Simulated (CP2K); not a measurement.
## Near-edge X-ray absorption of hydrogen fluoride by TDDFT

Wanted: line positions and strengths at the F K edge of hydrogen fluoride.

Calculated with CP2K 2026.2; linear-response TDDFT with core-valence separation, all-electron GAPW.

**1. Set-up**

Bond lengths: F1–H2 0.986 Å.

**2. Relaxing the start structure**

The start structure is a rough guess, built from the bonding pattern.

The input, run.inp:

```
&GLOBAL
  PROJECT mol
  RUN_TYPE GEO_OPT
  PRINT_LEVEL LOW
  PREFERRED_DIAG_LIBRARY SCALAPACK
&END GLOBAL
&MOTION
  &GEO_OPT
    OPTIMIZER BFGS
    MAX_ITER 60
    MAX_FORCE 6.0E-4
    MAX_DR 6.0E-3
    RMS_DR 3.0E-3
  &END GEO_OPT
&END MOTION
&FORCE_EVAL
  &DFT
    BASIS_SET_FILE_NAME BASIS_MOLOPT_UZH
    POTENTIAL_FILE_NAME POTENTIAL_UZH
    CHARGE 0
    &MGRID
      CUTOFF 320
      REL_CUTOFF 40
    &END MGRID
    &SCF
      EPS_SCF 1.0E-6
      MAX_SCF 60
    &END SCF
    &XC
      &XC_FUNCTIONAL PBE
      &END XC_FUNCTIONAL
    &END XC
  &END DFT
  &SUBSYS
    &CELL
      ABC 8 8 8
      PERIODIC XYZ
    &END CELL
    &TOPOLOGY
      &CENTER_COORDINATES
      &END CENTER_COORDINATES
    &END TOPOLOGY
    &COORD
      F     0.492800    0.000000    0.000000
      H    -0.492800    0.000000    0.000000
    &END COORD
    &KIND F
      BASIS_SET TZV2P-MOLOPT-PBE-GTH-q7
      POTENTIAL GTH-PBE-q7
    &END KIND
    &KIND H
      BASIS_SET TZV2P-MOLOPT-PBE-GTH-q1
      POTENTIAL GTH-PBE-q1
    &END KIND
  &END SUBSYS
&END FORCE_EVAL
```

Command:

```console
$ OMP_NUM_THREADS=2 cp2k.psmp -i run.inp -o run.out
```

Numbers of over 12 decimals in the logs are rounded to 6 here.

The program printed:

```text
 [... set-up and first SCF ...]
    12 DIIS/Diag.  0.73E-06    0.2     0.00000074       -24.8419381874 -1.55E-11
  *** SCF run converged in    12 steps ***
  Electronic density on regular grids:         -7.9999991877        0.0000008123
  Core density on regular grids:                7.9999999999       -0.0000000001
  Total charge density on r-space grids:        0.0000008122
  Total charge density g-space grids:           0.0000008122
  Overlap energy of the core charge distribution:               8.7843e-10
[...]
Total charge density on r-space grids:        0.0000015508
  Total charge density g-space grids:           0.0000015508
  Overlap energy of the core charge distribution:               7.27882e-09
  Self energy of the core charge distribution:                -65.759582
  Core Hamiltonian energy:                                     18.604504
  Hartree energy:                                              27.319176
  Exchange-correlation energy:                                 -5.008691
  Total energy:                                               -24.844594
 ENERGY| Total FORCE_EVAL ( QS ) energy [hartree]            -24.844594
```

The job ended after 15 s (2 threads of Arm Neoverse V1, shared host; peak memory 0.4 GiB).

The optimisation converged. Bond lengths (Å): F–H 0.935.

**3. F K edge, PBEh(45%), aug-cc-pVTZ**

One atom of each bonding pattern is excited: F1 (bonded to H).

The input, run.inp:

```
&GLOBAL
  PROJECT mol
  RUN_TYPE ENERGY
  PRINT_LEVEL LOW
  PREFERRED_DIAG_LIBRARY SCALAPACK
&END GLOBAL
&FORCE_EVAL
  &DFT
    BASIS_SET_FILE_NAME EMSL_BASIS_SETS
    POTENTIAL_FILE_NAME POTENTIAL
    AUTO_BASIS RI_XAS MEDIUM
    CHARGE 0
    &MGRID
      CUTOFF 300
      REL_CUTOFF 50
      NGRIDS 5
    &END MGRID
    &QS
      METHOD GAPW
    &END QS
    &POISSON
      PERIODIC NONE
      PSOLVER WAVELET
    &END POISSON
    &SCF
      SCF_GUESS ATOMIC
      EPS_SCF 1.0E-07
      MAX_SCF 60
    &END SCF
    &XC
      &XC_FUNCTIONAL
        &HYB_GGA_XC_PBEH
          _BETA 0.45
        &END HYB_GGA_XC_PBEH
      &END XC_FUNCTIONAL
      &HF
        FRACTION 0.45
        &MEMORY
          MAX_MEMORY 3000
        &END MEMORY
      &END HF
    &END XC
    &XAS_TDP
      &DONOR_STATES
        DEFINE_EXCITED BY_INDEX
        ATOM_LIST 1
        STATE_TYPES 1s
        N_SEARCH 1
        LOCALIZE
      &END DONOR_STATES
      TAMM_DANCOFF T
      N_EXCITED 30
      GRID F 150 200
      &KERNEL
        RI_REGION 3
        &XC_FUNCTIONAL
          &HYB_GGA_XC_PBEH
            _BETA 0.45
          &END HYB_GGA_XC_PBEH
        &END XC_FUNCTIONAL
        &EXACT_EXCHANGE
          FRACTION 0.45
        &END EXACT_EXCHANGE
      &END KERNEL
    &END XAS_TDP
    &LOCALIZE
    &END LOCALIZE
  &END DFT
  &SUBSYS
    &CELL
      ABC 9 9 9
      PERIODIC NONE
    &END CELL
    &TOPOLOGY
      &CENTER_COORDINATES
      &END CENTER_COORDINATES
    &END TOPOLOGY
    &COORD
      F     0.467467   -0.000000   -0.000000
      H    -0.467467    0.000000    0.000000
    &END COORD
    &KIND F
      BASIS_SET aug-cc-pVTZ
      POTENTIAL ALL
    &END KIND
    &KIND H
      BASIS_SET aug-cc-pVTZ
      POTENTIAL ALL
    &END KIND
  &END SUBSYS
&END FORCE_EVAL
```

The program printed:

```text
[banner, memory and clock lines left out]
 [... set-up lines ...]
 [... banner ...]
 TOTAL NUMBERS AND MAXIMUM NUMBERS
  Total number of            - Atomic kinds:                                   2
                             - Atoms:                                          2
                             - Shell sets:                                    22
                             - Shells:                                        23
                             - Primitive Cartesian functions:                 33
                             - Cartesian basis functions:                     80
                             - Spherical basis functions:                     69
  Maximum angular momentum of the orbital basis functions:                     3
 SCF PARAMETERS         Density guess:                                    ATOMIC
                        max_scf:                                              60
                        max_scf_history:                                       0
                        max_diis:                                              4
                        eps_scf:                                        1.00E-07
                        eps_scf_history:                                0.00E+00
                        eps_diis:                                       1.00E-01
                        eps_eigval:                                     1.00E-05
                        level_shift [a.u.]:                             0.000000
                        Mixing method:                           DIRECT_P_MIXING
                        No outer SCF
 Extrapolation method: initial_guess
 Number of electrons:                                                         10
 Number of occupied orbitals:                                                  5
 Number of molecular orbitals:                                                 5
 Number of orbital functions:                                                 69
 Number of independent orbital functions:                                     69
 SCF WAVEFUNCTION OPTIMIZATION
  Step     Update method      Time    Convergence         Total energy    Change
     1 P_Mix/Diag. 0.40E+00    2.3     0.20240567      -100.2775337807 -1.00E+02
     2 P_Mix/Diag. 0.40E+00    0.6     0.12874451      -100.3128482132 -3.53E-02
     3 P_Mix/Diag. 0.40E+00    0.6     0.08319763      -100.3395239398 -2.67E-02
     4 DIIS/Diag.  0.19E-01    0.6     0.05350313      -100.3584431216 -1.89E-02
     5 DIIS/Diag.  0.17E-01    0.6     0.01038655      -100.3914038060 -3.30E-02
     6 DIIS/Diag.  0.53E-01    0.6     0.00974879      -100.3907086158  6.95E-04
     7 DIIS/Diag.  0.20E-01    0.6     0.00564664      -100.3913711076 -6.62E-04
     8 DIIS/Diag.  0.16E-02    0.6     0.00044925      -100.3914865962 -1.15E-04
     9 DIIS/Diag.  0.23E-03    0.6     0.00003656      -100.3914871319 -5.36E-07
    10 DIIS/Diag.  0.56E-05    0.6     0.00000456      -100.3914871400 -8.09E-09
    11 DIIS/Diag.  0.32E-06    0.6     0.00000016      -100.3914871400 -1.57E-11
    12 DIIS/Diag.  0.42E-07    0.6     9.5946E-09      -100.3914871400 -9.95E-14
  *** SCF run converged in    12 steps ***
  Electronic density on regular grids:         -7.8231806020        2.1768193980
  Core density on regular grids:               10.0000000000        0.0000000000
  Hard and soft densities (Lebedev):          -38.1185250563      -35.9417053414
  Total Rho_soft + Rho1_hard - Rho1_soft      -10.0000003169
  Total charge density (r-space):              -0.0000003169
  Total Rho_soft + Rho0_soft (g-space):        -0.0000003361
  Overlap energy of the core charge distribution:               1.25266e-08
  Self energy of the core charge distribution:               -105.973864
  Core Hamiltonian energy:                                     -4.201132
  Hartree energy:                                              24.262327
  Exchange-correlation energy:                                 -2.773332
  Hartree-Fock Exchange energy:                                -4.678428
  GAPW| Exc from hard and soft atomic rho1:                    -3.278203
  GAPW| local Eh = 1 center integrals:                         -3.748856
  Total energy:                                              -100.391487
  !===========================================================================!
  !                              XAS TDP                                      !
  !    Starting TDDFPT driven X-rays absorption spectroscopy calculations     !
  !===========================================================================!
  # Create and initialize the XAS_TDP environment
 LOCALIZE| The spread relative to a set of orbitals is computed
 LOCALIZE| Orbitals to be localized: Those with index between          1 and        1
 LOCALIZE| Spread defined by the Berry phase operator
 LOCALIZE| Optimal unitary transformation generated by Jacobi algorithm
  XAS_TDP| Reference calculation: Restricted Closed-Shell Kohn-Sham
  XAS_TDP| Tamm-Dancoff Approximation (TDA): On
  XAS_TDP| Transition Dipole Representation: VELOCITY
  XAS_TDP| EPS_PGF_XAS: 1.0E-05 (= EPS_PGF_ORB)
  XAS_TDP| EPS_FILTER: 1.0E-10
  XAS_TDP| Radial Grid(s) Info: Kind,  na,  nr
                                   F, 150, 200
  XAS_TDP| RI Region's Radius:  3.00 Ang
  XAS_TDP| XC Kernel Functional(s) used for the kernel:
 [... set-up lines ...]
  XAS_TDP| Exact Exchange Kernel: Yes
  EXACT_EXCHANGE| Scale: 0.450
  EXACT_EXCHANGE| Potential : Coulomb
  EXACT_EXCHANGE| EPS_SCREENING: 1.0E-08
  XAS_TDP| Overlap matrix occupation:  1.00
  # Localizing core orbitals for better identification
    Spread Functional     sum_in -w_i ln(|z_in|^2)    sum_in w_i(1-|z_in|^2)
                          sum_in w_i(1-|z_in|^2)/n
    Initial Spread (Berry) :                 0.0418392554        0.0417994613
                                             0.0417994613
    Localization by iterative Jacobi rotation
    Localization  for spin   1 converged in      1 iterations
    Spread Functional     sum_in -w_i ln(|z_in|^2)    sum_in w_i(1-|z_in|^2)
                          sum_in w_i(1-|z_in|^2)/n
    Total Spread (Berry) :                   0.0418392554        0.0417994613
                                             0.0417994613
  # Diagonalize localized MOs wrt the KS matrix in the subspace of each excited
    atom for better donor state identification.
  # Assign the relevant subset of the    1  lowest energy MOs to excited atoms
                    Associated    Associated        Distance to   MO spread (Ang^2)
  Spin  MO index    atom index     atom kind    MO center (Ang)   -w_i ln(|z_ij|^2)
     1         1             1             F          9.296E-05           1.172E-02
  # Integrating the xc kernel on the atomic grids ...
      Excited atom, natoms in RI_REGION:
                 1                    2
  # Computing the RI 3-center Coulomb integrals ...
  # Computing the RI 3-center Exchange integrals for batch    1(/   1) of 1 atoms of kind: F
  # Start of calculations for donor state of type 1s for atom   1 of kind F
    The following localized MO(s) have been associated with the donor state(s)
    based on the overlap with the components of a minimal STO basis:
                                             Spin   MO index     overlap(sum)
                                                1          1          0.99948
    The next best overlap for spin 1 is 0.00000 for MO with index    1
    Mulliken population analysis retricted to the associated MO(s) yields:
                                                  Spin  MO index     charge
                                                     1         1      1.000
    Calculations done:
    First singlet XAS excitation energy (eV):                681.072566
  !===========================================================================!
  !     End of TDDFPT driven X-rays absorption spectroscopy calculations      !
  !===========================================================================!
 ENERGY| Total FORCE_EVAL ( QS ) energy [hartree]           -100.391487
```

It took 13 s on 2 threads; peak memory 0.75 GiB; 22 s of CPU time.

69 basis functions. The leading line of an atom is its first one with 35 % of the strongest within 2.5 eV of its lowest line over the strength cut. The first lines with a strength over 0.0015, states within 0.01 eV together:

| atom | energy (eV) | states | strength, one atom |
| --- | --- | --- | --- |
| F1 (bonded to H) | 681.07 | 1 | 0.0221 |
|  | 684.54 | 1 | 0.0105 |
|  | 685.66 | 2 | 0.0265 |
|  | 688.71 | 1 | 0.0017 |
|  | 690.57 | 1 | 0.0140 |
|  | 701.58 | 2 | 0.0037 |
|  | 704.23 | 2 | 0.0919 |

On this uncorrected scale the thresholds (GW2X ionisation energy less its shift, from the run below) lie at F1 685.2 eV; lines above them are discretised continuum.

Broadened with Gaussians of full width 0.5 eV, alike atoms added (oscillator strength per eV; rows of zeros left out):

| E (eV) | sum |
| --- | --- |
| 680.50 | 0.001 |
| 680.75 | 0.013 |
| 681.00 | 0.039 |
| 681.25 | 0.029 |
| 681.50 | 0.006 |
| 684.00 | 0.001 |
| 684.25 | 0.008 |
| 684.50 | 0.019 |
| 684.75 | 0.012 |
| 685.00 | 0.002 |
| 685.25 | 0.008 |
| 685.50 | 0.037 |
| 685.75 | 0.045 |
| 686.00 | 0.014 |
| 686.25 | 0.001 |
| 688.50 | 0.002 |
| 688.75 | 0.004 |
| 689.00 | 0.002 |
| 690.00 | 0.001 |
| 690.25 | 0.008 |
| 690.50 | 0.025 |
| 690.75 | 0.018 |
| 691.00 | 0.004 |

**4. GW2X correction, F K edge**

Changed: GW2X switched on. The orbitals of the earlier run with this functional and basis are copied in, so most of the SCF is skipped.

run.inp: that of step 3 with these lines changed.

```diff
@@ -25,3 +25,3 @@
     &SCF
-      SCF_GUESS ATOMIC
+      SCF_GUESS RESTART
       EPS_SCF 1.0E-07
@@ -64,2 +64,4 @@
       &END KERNEL
+      &GW2X
+      &END GW2X
     &END XAS_TDP
```

The program printed:

```text
 [... SCF ...]
 Total energy:                                              -100.391487
 [...]
  # Start of calculations for donor state of type 1s for atom   1 of kind F
    The following localized MO(s) have been associated with the donor state(s)
    based on the overlap with the components of a minimal STO basis:
                                             Spin   MO index     overlap(sum)
                                                1          1          0.99948
    The next best overlap for spin 1 is 0.00000 for MO with index    1
    Mulliken population analysis retricted to the associated MO(s) yields:
                                                  Spin  MO index     charge
                                                     1         1      1.000
    - GW2X correction for donor MO with spin  1 and MO index    1:
                             iteration                convergence (eV)
                                     1                       20.669986
                                     2                        4.355651
                                     3                        0.071171
                                     4                        0.000016
      Final GW2X shift for this donor MO (eV):   5.179423
    Calculations done:
    First singlet XAS excitation energy (eV):                686.251988
    Ionization potentials for XPS (GW2X):                    690.419188
  !===========================================================================!
  !     End of TDDFPT driven X-rays absorption spectroscopy calculations      !
  !===========================================================================!
 ENERGY| Total FORCE_EVAL ( QS ) energy [hartree]           -100.058031
```

It took 7.5 s on 2 threads; peak memory 0.75 GiB; 12 s of CPU time.

The closing ENERGY line (-100.058 Ha) differs from the SCF total energy (-100.391 Ha); it is printed after the GW2X step and isn't used here.

Against PBEh(45%) in aug-cc-pVTZ, the leading line moves by +5.18 eV, to 686.25 eV.

| atom | GW2X shift (eV) | core ionisation energy (eV) | leading line (eV) | term value (eV) |
| --- | --- | --- | --- | --- |
| F1 | 5.18 | 690.42 | 686.25 | 4.17 |

**5. Another functional, F K edge**

Changed: functional from PBEh(45%) to PBEh(60%).

run.inp: that of step 3 with these lines changed.

```diff
@@ -32,3 +32,3 @@
         &HYB_GGA_XC_PBEH
-          _BETA 0.45
+          _BETA 0.60
         &END HYB_GGA_XC_PBEH
@@ -36,3 +36,3 @@
       &HF
-        FRACTION 0.45
+        FRACTION 0.6
         &MEMORY
@@ -57,3 +57,3 @@
           &HYB_GGA_XC_PBEH
-            _BETA 0.45
+            _BETA 0.60
           &END HYB_GGA_XC_PBEH
@@ -61,3 +61,3 @@
         &EXACT_EXCHANGE
-          FRACTION 0.45
+          FRACTION 0.6
         &END EXACT_EXCHANGE
```

The program printed:

```text
 [... SCF ...]
 Total energy:                                              -100.392826
 [...]
  # Start of calculations for donor state of type 1s for atom   1 of kind F
    The following localized MO(s) have been associated with the donor state(s)
    based on the overlap with the components of a minimal STO basis:
                                             Spin   MO index     overlap(sum)
                                                1          1          0.99953
    The next best overlap for spin 1 is 0.00000 for MO with index    1
    Mulliken population analysis retricted to the associated MO(s) yields:
                                                  Spin  MO index     charge
                                                     1         1      1.000
    Calculations done:
    First singlet XAS excitation energy (eV):                687.952893
  !===========================================================================!
  !     End of TDDFPT driven X-rays absorption spectroscopy calculations      !
  !===========================================================================!
 ENERGY| Total FORCE_EVAL ( QS ) energy [hartree]           -100.392826
```

Run time: 13 s. Hardware: 2 threads; peak memory 0.75 GiB.

Against PBEh(45%) in aug-cc-pVTZ, the leading line moves by +6.88 eV, to 687.95 eV; the strength of F1's goes from 0.0221 to 0.0295. The next line of F1 over the strength cut lies 4.12 eV higher, against 3.47.

**6. Another functional, F K edge**

Changed: functional from PBEh(45%) to BHandHLYP.

run.inp: that of step 3 with these lines changed.

```diff
@@ -31,8 +31,7 @@
       &XC_FUNCTIONAL
-        &HYB_GGA_XC_PBEH
-          _BETA 0.45
-        &END HYB_GGA_XC_PBEH
+        &HYB_GGA_XC_BHANDHLYP
+        &END HYB_GGA_XC_BHANDHLYP
       &END XC_FUNCTIONAL
       &HF
-        FRACTION 0.45
+        FRACTION 0.5
         &MEMORY
@@ -56,8 +55,7 @@
         &XC_FUNCTIONAL
-          &HYB_GGA_XC_PBEH
-            _BETA 0.45
-          &END HYB_GGA_XC_PBEH
+          &HYB_GGA_XC_BHANDHLYP
+          &END HYB_GGA_XC_BHANDHLYP
         &END XC_FUNCTIONAL
         &EXACT_EXCHANGE
-          FRACTION 0.45
+          FRACTION 0.5
         &END EXACT_EXCHANGE
```

The program printed:

```text
 [... SCF ...]
 Total energy:                                              -100.447754
 [...]
  # Start of calculations for donor state of type 1s for atom   1 of kind F
    The following localized MO(s) have been associated with the donor state(s)
    based on the overlap with the components of a minimal STO basis:
                                             Spin   MO index     overlap(sum)
                                                1          1          0.99950
    The next best overlap for spin 1 is 0.00000 for MO with index    1
    Mulliken population analysis retricted to the associated MO(s) yields:
                                                  Spin  MO index     charge
                                                     1         1      1.000
    Calculations done:
    First singlet XAS excitation energy (eV):                683.787432
  !===========================================================================!
  !     End of TDDFPT driven X-rays absorption spectroscopy calculations      !
  !===========================================================================!
 ENERGY| Total FORCE_EVAL ( QS ) energy [hartree]           -100.447754
```

The job ended after 13 s (2 threads; peak memory 0.75 GiB; 22 s of CPU time).

Against PBEh(45%) in aug-cc-pVTZ, the leading line moves by +2.72 eV, to 683.79 eV; the strength of F1's goes from 0.0221 to 0.0243. The next line of F1 over the strength cut lies 3.72 eV higher, against 3.47.

[end of part 1 of 3]

[Banner, clock and machine lines of the logs are left out without a mark of their own.]

[Logs are printed without paths, hosts, clocks, repeated set-up lines and the standing remarks that a program may print on its own settings, such as how far it seeks lower states.]

[Hosts, paths, dates, database ids (printed as entryN), source tags and the programs' standing remarks are cut or masked in the printed files.]
